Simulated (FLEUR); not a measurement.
# Anisotropy of free Fe(001) film, 6 layers with FLEUR

Wanted: anisotropy for free Fe(001) film, 6 layers, with the cost of each step.

Main program and level: FLEUR MaX-R8.1; PBE; all-electron FLAPW film, Dirac cores, scalar-relativistic bands.

### 1. Starting point

The cell holds 6 atoms: 6 Fe. Cell: a = 2.866 Å, b = 2.866 Å, c = 21.165 Å, α = 90.0°, β = 90.0°, γ = 90.0°. Layers at typed spacings, unrelaxed. Vacuum lies along c.

Structure file:

```
Fe
1.0
     2.86600    0.00000    0.00000
     0.00000    2.86600    0.00000
     0.00000    0.00000   21.16500
Fe
6
Direct
  0.00000 0.00000 0.33074
  0.50000 0.50000 0.39844
  0.00000 0.00000 0.46615
  0.50000 0.50000 0.53385
  0.00000 0.00000 0.60156
  0.50000 0.50000 0.66926
```

It is built of layers of Fe (space group 229).

### 2. Self-consistent state

The force theorems are single passes in this state's potential, so it has to be converged first.

No symmetry is used, so that later steps may turn the spins freely; k and −k are joined. FLEUR takes the sheet as a true film: the images along c are dropped, heights are typed in bohr, and the vacuum on both sides is semi-infinite. inpgen writes inp.xml from crystal.txt; cutoffs, mixing, functional, smearing and local orbitals are then set in the file. The k list scf (kpts.xml, not shown) is a Γ-centred 10×10×1 mesh; where the ranks do not divide the number of points, some are split in two of half the weight.

Input file inp.xml:

```
<?xml version="1.0" encoding="UTF-8" standalone="no"?>
<fleurInput fleurInputVersion="0.39">
   <comment>
      Fe
   </comment>
   <calculationSetup>
      <cutoffs Kmax="3.68" Gmax="11.0" GmaxXC="11.0" numbands="0"/>
      <scfLoop itmax="150" minDistance="0.00002" maxIterBroyd="15" imix="Anderson" alpha="0.03" precondParam="0.0" spinf="2.0" sdNocoIR="T"/>
      <coreElectrons ctail="F" frcor="F" kcrel="0" coretail_lmax="0"/>
      <xcFunctional name="pbe" relativisticCorrections="F"/>
      <magnetism jspins="2" l_noco="F" l_ss="F">
         <qss>0.0 0.0 0.0</qss>
         <mtNocoParams l_mperp="F" l_mtNocoPot="F" l_relaxSQA="F" mag_mixing_scheme="0" mix_RelaxWeightOffD="1.0" l_constrained="F" mix_constr="1.0"/>
         <sourceFreeMag l_sourceFree="F" l_scaleMag="F" mag_scale="1.0"/>
      </magnetism>
      <soc l_soc="F" theta="0.0" phi="0.0" spav="F"/>
      <expertModes spex="0" secvar="F"/>
      <geometryOptimization l_f="F" forcealpha="1.0" forcemix="BFGS" epsdisp="0.00001" epsforce="0.00001"/>
      <ldaU l_linMix="F" mixParam="0.05" spinf="1.0"/>
   </calculationSetup>
   <cell>
      <bzIntegration valenceElectrons="96.0" mode="hist" fermiSmearingEnergy="0.00183747">
         <kPointListSelection listName="scf"/>
         <xi:include xmlns:xi="http://www.w3.org/2001/XInclude" href="kpts.xml"> </xi:include>
      </bzIntegration>
      <xi:include xmlns:xi="http://www.w3.org/2001/XInclude" href="sym.xml"> </xi:include>
      <filmLattice scale="1.0" dVac="18.8" dTilda="21.3">
         <bravaisMatrixFilm>
            <row-1>    5.4159550731035999     0.0000000000000000</row-1>
            <row-2>    0.0000000000000000     5.4159550731035999</row-2>
         </bravaisMatrixFilm>
         <vacuumEnergyParameters vacuum="1" spinUp="-.25" spinDown="-.25"/>
         <vacuumEnergyParameters vacuum="2" spinUp="-.25" spinDown="-.25"/>
      </filmLattice>
   </cell>
   <atomSpecies>
      <species name="Iron (Fe) 2.800" element="Fe" atomicNumber="26">
         <mtSphere radius="2.23" gridPoints="737" logIncrement="0.016"/>
         <atomicCutoffs lmax="8" lnonsphr="6"/>
         <electronConfig flipSpins="F">
            <coreConfig>(1s1/2) (2s1/2) (2p1/2) (2p3/2)</coreConfig>
            <valenceConfig>(3s1/2) (3p1/2) (3p3/2) (4s1/2) (3d3/2) (3d5/2)</valenceConfig>
            <stateOccupation state="(3d3/2)" spinUp="1.4" spinDown="1.0"/>
            <stateOccupation state="(3d5/2)" spinUp="3.0" spinDown="0.6"/>
         </electronConfig>
         <energyParameters s="4" p="4" d="3" f="4"/>
         <lo type="SCLO" l="0" n="3" eDeriv="0"/>
         <lo type="SCLO" l="1" n="3" eDeriv="0"/>
      </species>
   </atomSpecies>
   <atomGroups>
      <atomGroup species="Iron (Fe) 2.800">
         <filmPos label="                   1">.0000000000 .0000000000 -6.7699319834</filmPos>
         <force calculate="T" relaxXYZ="TTT"/>
         <nocoParams  alpha="0.0" beta="0.0"/>
      </atomGroup>
      <atomGroup species="Iron (Fe) 2.800">
         <filmPos label="                   2">1.000/2.000 1.000/2.000 -4.0619591901</filmPos>
         <force calculate="T" relaxXYZ="TTT"/>
         <nocoParams  alpha="0.0" beta="0.0"/>
      </atomGroup>
      <atomGroup species="Iron (Fe) 2.800">
         <filmPos label="                   3">.0000000000 .0000000000 -1.3539863967</filmPos>
         <force calculate="T" relaxXYZ="TTT"/>
         <nocoParams  alpha="0.0" beta="0.0"/>
      </atomGroup>
      <atomGroup species="Iron (Fe) 2.800">
         <filmPos label="                   4">1.000/2.000 1.000/2.000 1.3539863967</filmPos>
         <force calculate="T" relaxXYZ="TTT"/>
         <nocoParams  alpha="0.0" beta="0.0"/>
      </atomGroup>
      <atomGroup species="Iron (Fe) 2.800">
         <filmPos label="                   5">.0000000000 .0000000000 4.0619591901</filmPos>
         <force calculate="T" relaxXYZ="TTT"/>
         <nocoParams  alpha="0.0" beta="0.0"/>
      </atomGroup>
      <atomGroup species="Iron (Fe) 2.800">
         <filmPos label="                   6">1.000/2.000 1.000/2.000 6.7699319834</filmPos>
         <force calculate="T" relaxXYZ="TTT"/>
         <nocoParams  alpha="0.0" beta="0.0"/>
      </atomGroup>
   </atomGroups>
   <output dos="F" band="F" slice="F">
      <bandDOS minEnergy="-.5*Htr" maxEnergy="0.5*Htr" sigma="0.015" storeEVData="T"/>
      <plotting iplot="0" polar="F">
         <plot TwoD="T" vec1="  1.0  0.0  0.0" vec2="  0.0  1.0  0.0" vec3="  0.0  0.0  1.0" zero="  0.0  0.0 -0.5" file="plot"/>
      </plotting>
      <moessbauerParams electricFieldGradient="F" isomerShift="F" coreHyperfine="F" valenceHyperfine="F"/>
   </output>
</fleurInput>
```

Input file crystal.txt:

```
Fe
&input film=T cartesian=F /
2.86600000000  0.00000000000  0.00000000000
0.00000000000  2.86600000000  0.00000000000
0.00000000000  0.00000000000  1.00000000000
1.8897261246
1.0 1.0 1.0

6
26 0.00000000000  0.00000000000  -6.76993198344 : 2.800
26 0.50000000000  0.50000000000  -4.06195919006 : 2.800
26 0.00000000000  0.00000000000  -1.35398639669 : 2.800
26 0.50000000000  0.50000000000  1.35398639669 : 2.800
26 0.00000000000  0.00000000000  4.06195919006 : 2.800
26 0.50000000000  0.50000000000  6.76993198344 : 2.800

&kpt div1=10 div2=10 div3=1 gamma=T /
```

Command:

```bash
> OMP_NUM_THREADS=1 inpgen -f crystal.txt -nosym -noco > inpgen.log  # inp.xml is then edited as shown
> OMP_NUM_THREADS=1 mpirun -n 4 fleur_MPI > fleur.log
```

The program printed:

```text
Welcome to FLEUR        (www.flapw.de)
      MaX-Release 8.1          (www.max-centre.eu)

 ========== k-point set info ==========
 Selected k-point list: scf
 k-point list type: mesh
 0 x 0 x 0
 Number of k points: 52

 ------------Calculation Setup---------------------------
 Number of MPI-tasks      :            4
 Number of PE/node        :            4
 Number of OMP-threads    :            1
 k-points in parallel     :            4
 pe's per k-point         :            1
 No of k-point loops      :           13
 Eigenvalue solver        :       lapack
 Number of basis functions:          580
 Approximate size of matrices (H+S) per k-point:         0.010 GB
 --------------------------------------------------------
 Iteration:     1   Distance:      28.51883069 me/bohr^3
 Iteration:     2   Distance:      14.27362549 me/bohr^3
 Iteration:     3   Distance:      12.45346955 me/bohr^3
 Iteration:     4   Distance:      10.94006198 me/bohr^3
 Iteration:     5   Distance:       8.85997749 me/bohr^3
 Iteration:     6   Distance:       8.75366130 me/bohr^3
 Iteration:     7   Distance:       8.80219607 me/bohr^3
 Iteration:     8   Distance:       7.30108519 me/bohr^3
 Iteration:     9   Distance:       6.63145386 me/bohr^3
 Iteration:    10   Distance:       2.15179592 me/bohr^3
[... 33 iterations left out ...]
 Iteration:    44   Distance:       0.00033184 me/bohr^3
 Iteration:    45   Distance:       0.00018109 me/bohr^3
 Iteration:    46   Distance:       0.00018439 me/bohr^3
 Iteration:    47   Distance:       0.00018378 me/bohr^3
 Iteration:    48   Distance:       0.00016302 me/bohr^3
 Iteration:    49   Distance:       0.00015867 me/bohr^3
 Iteration:    50   Distance:       0.00013354 me/bohr^3
 Iteration:    51   Distance:       0.00003937 me/bohr^3
 Iteration:    52   Distance:       0.00005892 me/bohr^3
 Iteration:    53   Distance:       0.00001537 me/bohr^3

 ********************************************************************
 Run finished successfully
 Stop message:
   all done
 ********************************************************************

--- out.xml (last complete iteration) ---
<iteration numberForCurrentRun="   53" overallNumber="   53">
         [... left out ...]
         <bandgap value="0.0000000000" units="eV"/>
         <sumValenceSingleParticleEnergies value="-125.8211141115" units="Htr"/>
         <FermiEnergy value="-0.1412728486" units="Htr"/>
         <valenceDensity>
            <mtCharges spin="1">
               <mtCharge atomType="1" total="8.7442653" s="1.1718507" p="3.0959435" d="4.4684039" f="0.0061902"/>
               <mtCharge atomType="2" total="8.5747918" s="1.1689318" p="3.1385935" d="4.2530171" f="0.0109013"/>
               <mtCharge atomType="3" total="8.5986163" s="1.1727911" p="3.1416650" d="4.2692949" f="0.0114228"/>
               <mtCharge atomType="4" total="8.5986163" s="1.1727911" p="3.1416650" d="4.2692949" f="0.0114228"/>
               <mtCharge atomType="5" total="8.5747918" s="1.1689318" p="3.1385935" d="4.2530171" f="0.0109013"/>
               <mtCharge atomType="6" total="8.7442653" s="1.1718507" p="3.0959435" d="4.4684039" f="0.0061902"/>
            </mtCharges>
            <mtCharges spin="2">
               <mtCharge atomType="1" total="5.7455982" s="1.1604239" p="3.0967762" d="1.4827360" f="0.0046463"/>
               <mtCharge atomType="2" total="6.1335853" s="1.1777277" p="3.1744649" d="1.7720583" f="0.0076176"/>
               <mtCharge atomType="3" total="6.1032600" s="1.1771800" p="3.1795944" d="1.7362940" f="0.0083415"/>
               <mtCharge atomType="4" total="6.1032601" s="1.1771800" p="3.1795944" d="1.7362941" f="0.0083415"/>
               <mtCharge atomType="5" total="6.1335853" s="1.1777277" p="3.1744649" d="1.7720583" f="0.0076176"/>
               <mtCharge atomType="6" total="5.7455984" s="1.1604239" p="3.0967762" d="1.4827361" f="0.0046463"/>
            </mtCharges>
            <spinDependentCharge spin="1" total="55.9108832" interstitial="3.9143089" mtSpheres="51.8353467" vacuum1="0.0806138" vacuum2="0.0806138"/>
            <spinDependentCharge spin="2" total="40.0891170" interstitial="4.0409217" mtSpheres="35.9648874" vacuum1="0.0416540" vacuum2="0.0416540"/>
            <totalCharge value="96.0000002246"/>
         </valenceDensity>
         [... left out ...]
         <allElectronCharges>
            <spinDependentCharge spin="1" total="85.9108832" interstitial="3.9143089" mtSpheres="81.8353467" vacuum1="0.0806138" vacuum2="0.0806138"/>
            <spinDependentCharge spin="2" total="70.0891170" interstitial="4.0409217" mtSpheres="65.9648874" vacuum1="0.0416540" vacuum2="0.0416540"/>
            <totalCharge value="156.0000002266"/>
         </allElectronCharges>
         <magneticMomentsInMTSpheres units="muBohr">
            <globalMagMoment atomType="1" vec="0.00000   0.00000   2.99867"/>
            <localMagMoment atomType="1" vec="0.00000   0.00000   2.99867"/>
            <globalMagMoment atomType="2" vec="0.00000   0.00000   2.44121"/>
            <localMagMoment atomType="2" vec="0.00000   0.00000   2.44121"/>
            <globalMagMoment atomType="3" vec="0.00000   0.00000   2.49536"/>
            <localMagMoment atomType="3" vec="0.00000   0.00000   2.49536"/>
            <globalMagMoment atomType="4" vec="0.00000   0.00000   2.49536"/>
            <localMagMoment atomType="4" vec="0.00000   0.00000   2.49536"/>
            <globalMagMoment atomType="5" vec="0.00000   0.00000   2.44121"/>
            <localMagMoment atomType="5" vec="0.00000   0.00000   2.44121"/>
            <globalMagMoment atomType="6" vec="0.00000   0.00000   2.99867"/>
            <localMagMoment atomType="6" vec="0.00000   0.00000   2.99867"/>
         </magneticMomentsInMTSpheres>
         <moessbauerParams unitsHFF="kG" unitsIS="e/bohr^3" unitsEFG="Htr/bohr^2">
         </moessbauerParams>
         <totalEnergy value="    -7636.7191489665" units="Htr">
            <sumOfEigenvalues value="    -4489.6233122418">
               <coreElectrons value="-4363.8021981303"/>
               <valenceElectrons value="-125.8211141115"/>
            </sumOfEigenvalues>
            <densityCoulombPotentialIntegral value="-11795.2017924036"/>
            <densityEffectivePotentialIntegral value="-12230.8384261117"/>
            <chargeDenXCDenIntegral value="-335.6196542503"/>
            <FockExchangeEnergyValence value="0.0000000000"/>
            <FockExchangeEnergyCore value="0.0000000000"/>
            <atomTypeDependentContributions atomType="1">
               <electronNucleiInteractionDifferentMTs value="1517.6636296960"/>
               <MadelungTerm value="-6.2910618975"/>
            </atomTypeDependentContributions>
            <atomTypeDependentContributions atomType="2">
               <electronNucleiInteractionDifferentMTs value="1519.0461997469"/>
               <MadelungTerm value="-5.1578132491"/>
            </atomTypeDependentContributions>
            <atomTypeDependentContributions atomType="3">
               <electronNucleiInteractionDifferentMTs value="1518.9777174680"/>
               <MadelungTerm value="-5.2204342006"/>
            </atomTypeDependentContributions>
            <atomTypeDependentContributions atomType="4">
               <electronNucleiInteractionDifferentMTs value="1518.9777173920"/>
               <MadelungTerm value="-5.2204342188"/>
            </atomTypeDependentContributions>
            <atomTypeDependentContributions atomType="5">
               <electronNucleiInteractionDifferentMTs value="1519.0461997692"/>
               <MadelungTerm value="-5.1578132346"/>
            </atomTypeDependentContributions>
            <atomTypeDependentContributions atomType="6">
               <electronNucleiInteractionDifferentMTs value="1517.6636295977"/>
               <MadelungTerm value="-6.2910619138"/>
            </atomTypeDependentContributions>
            <tkbTimesEntropy value="0.0019820101"/>
            <freeEnergy value="-7636.7211309766"/>
            <extrapolationTo0K value="-7636.7201399715"/>
         </totalEnergy>
         <densityConvergence units="me/bohr^3">
            <chargeDensity spin="1" distance="0.0000118948"/>
            <chargeDensity spin="2" distance="0.0000092619"/>
            <overallChargeDensity distance="0.0000153704"/>
            <spinDensity distance="0.0000147746"/>
         </densityConvergence>
      </iteration>
```

Wall time 10 min (4 MPI ranks of Arm Neoverse V1, shared host); peak memory 1.2 GiB; 41 min of CPU time.

Spin moment in the muffin-tin sphere by atom:

```
atom  spin moment in the muffin-tin sphere (μB)
 Fe1                                       3.00
 Fe2                                       2.44
 Fe3                                       2.50
 Fe4                                       2.50
 Fe5                                       2.44
 Fe6                                       3.00
```

Numbers from this step:

* free energy: -207805.7683 eV
* program's band gap on this mesh (in a metal only a level spacing): 0 eV
* magnetization: 15.82 μB
* final state: ferromagnetic

After 53 cycles the largest moment stands at 3.00 μB.

### 3. Energy against the direction of the moments, rung 1

Anisotropy is a small difference, so it is taken from sums over occupied states at a frozen potential, where most errors cancel.

One pass with spin–orbit coupling for each direction, from the saved density. Inversion lets half of the mesh serve, which the program's warning doesn't know. The k list mae (kpts.xml, not shown) is a Γ-centred 17×17×1 mesh.

inp.xml: that of step 2 with these lines changed.

```diff
@@ -6,4 +6,4 @@
    <calculationSetup>
-      <cutoffs Kmax="3.68" Gmax="11.0" GmaxXC="11.0" numbands="0"/>
-      <scfLoop itmax="150" minDistance="0.00002" maxIterBroyd="15" imix="Anderson" alpha="0.03" precondParam="0.0" spinf="2.0" sdNocoIR="T"/>
+      <cutoffs Kmax="3.68" Gmax="11.0" GmaxXC="11.0" numbands="192"/>
+      <scfLoop itmax="1" minDistance="0.00002" maxIterBroyd="15" imix="Anderson" alpha="0.03" precondParam="0.0" spinf="2.0" sdNocoIR="T"/>
       <coreElectrons ctail="F" frcor="F" kcrel="0" coretail_lmax="0"/>
@@ -15,3 +15,3 @@
       </magnetism>
-      <soc l_soc="F" theta="0.0" phi="0.0" spav="F"/>
+      <soc l_soc="T" theta="0.0" phi="0.0" spav="F"/>
       <expertModes spex="0" secvar="F"/>
@@ -22,3 +22,3 @@
       <bzIntegration valenceElectrons="96.0" mode="hist" fermiSmearingEnergy="0.00183747">
-         <kPointListSelection listName="scf"/>
+         <kPointListSelection listName="mae"/>
          <xi:include xmlns:xi="http://www.w3.org/2001/XInclude" href="kpts.xml"> </xi:include>
@@ -89,2 +89,5 @@
    </output>
+   <forceTheorem>
+      <MAE theta="0.0 1.5707963 1.5707963" phi="0.0 0.0 1.5707963"/>
+   </forceTheorem>
 </fleurInput>
```

Command:

```bash
> OMP_NUM_THREADS=1 mpirun -n 4 fleur_MPI -warn_only > fleur.log
```

The program printed:

```text
[banner, memory and clock lines left out]
Welcome to FLEUR        (www.flapw.de)
      MaX-Release 8.1          (www.max-centre.eu)
************FLEUR-Warning*****************
Error message: k-point set is not compatible to missing time-reversal symmetry in calculation.
Error occurred in subroutine: gen_bz
Error from PE:0/4
Other PEs with error messages:
     1-k-point set is not compatible to missing time-reversal symmetry in calculation.
     2-k-point set is not compatible to missing time-reversal symmetry in calculation.
     3-k-point set is not compatible to missing time-reversal symmetry in calculation.
*****************************************
************FLEUR-Warning*****************
Error message: k-point set is not compatible to missing time-reversal symmetry in calculation.
Error occurred in subroutine: gen_bz
Error from PE:3/4
*****************************************

 ========== k-point set info ==========
 Selected k-point list: mae
 k-point list type: mesh
 0 x 0 x 0
 Number of k points: 148

 [... set-up left out ...]
 ********************************************************************
 Run finished successfully
 Stop message:
   Forcetheorem MAE
 ********************************************************************

--- out.xml (force theorem) ---
<Forcetheorem_MAE Angles="3" units="Htr">
            <Angle theta="0.0000000" phi="0.0000000" ev-sum="-125.824568152"/>
            <Angle theta="1.5707963" phi="0.0000000" ev-sum="-125.824547368"/>
            <Angle theta="1.5707963" phi="1.5707963" ev-sum="-125.824547368"/>
         </Forcetheorem_MAE>
```

Wall time 2.9 min (4 MPI ranks); peak memory 1.6 GiB; 11 min of CPU time.

Anisotropy energies, by row:

| axis | x | y | z | band energy less the first axis' (meV a cell) |
| --- | --- | --- | --- | --- |
| z | 0 | 0 | 1 | 0 |
| x | 1 | 0 | 0 | 0.5656 |
| y | 0 | 1 | 0 | 0.5656 |

Shape anisotropy is not in these numbers.

### 4. Energy against the direction of the moments, rung 2

A second rung shows how far the first can be trusted.

The k list mae (kpts.xml, not shown) is a Γ-centred 26×26×1 mesh.

inp.xml is that of step 3.

The program printed:

```text
[banner, memory and clock lines left out]
Welcome to FLEUR        (www.flapw.de)
      MaX-Release 8.1          (www.max-centre.eu)
************FLEUR-Warning*****************
Error message: k-point set is not compatible to missing time-reversal symmetry in calculation.
Error occurred in subroutine: gen_bz
Error from PE:0/4
Other PEs with error messages:
     1-k-point set is not compatible to missing time-reversal symmetry in calculation.
     2-k-point set is not compatible to missing time-reversal symmetry in calculation.
[...]
========== k-point set info ==========
 Selected k-point list: mae
 k-point list type: mesh
 0 x 0 x 0
 Number of k points: 340

 [... set-up left out ...]
 ********************************************************************
 Run finished successfully
 Stop message:
   Forcetheorem MAE
 ********************************************************************

--- out.xml (force theorem) ---
<Forcetheorem_MAE Angles="3" units="Htr">
            <Angle theta="0.0000000" phi="0.0000000" ev-sum="-125.824616762"/>
            <Angle theta="1.5707963" phi="0.0000000" ev-sum="-125.824600958"/>
            <Angle theta="1.5707963" phi="1.5707963" ev-sum="-125.824600958"/>
         </Forcetheorem_MAE>
```

Elapsed: 6.5 min, on 4 MPI ranks; peak memory 2.9 GiB; 26 min of CPU time.

Anisotropy energies, by row:

```csv
axis,x,y,z,band energy less the first axis' (meV a cell)
z,0,0,1,0
x,1,0,0,0.43
y,0,1,0,0.43
```

(Continued in part 2 of 2.)

[Logs and program files are shortened in this print: banners, set-up blocks, solver, clock and traceback lines can be left out without a mark of their own.]

[Logs are printed without paths, hosts, clocks, repeated set-up lines and the standing remarks that a program may print on its own settings, such as how far it seeks lower states.]

[Hosts, paths, dates, database ids (printed as entryN), source tags and the programs' standing remarks are cut or masked in the printed files.]

[Where a cell is said to come from a database of computed structures, the database is the Materials Project.]
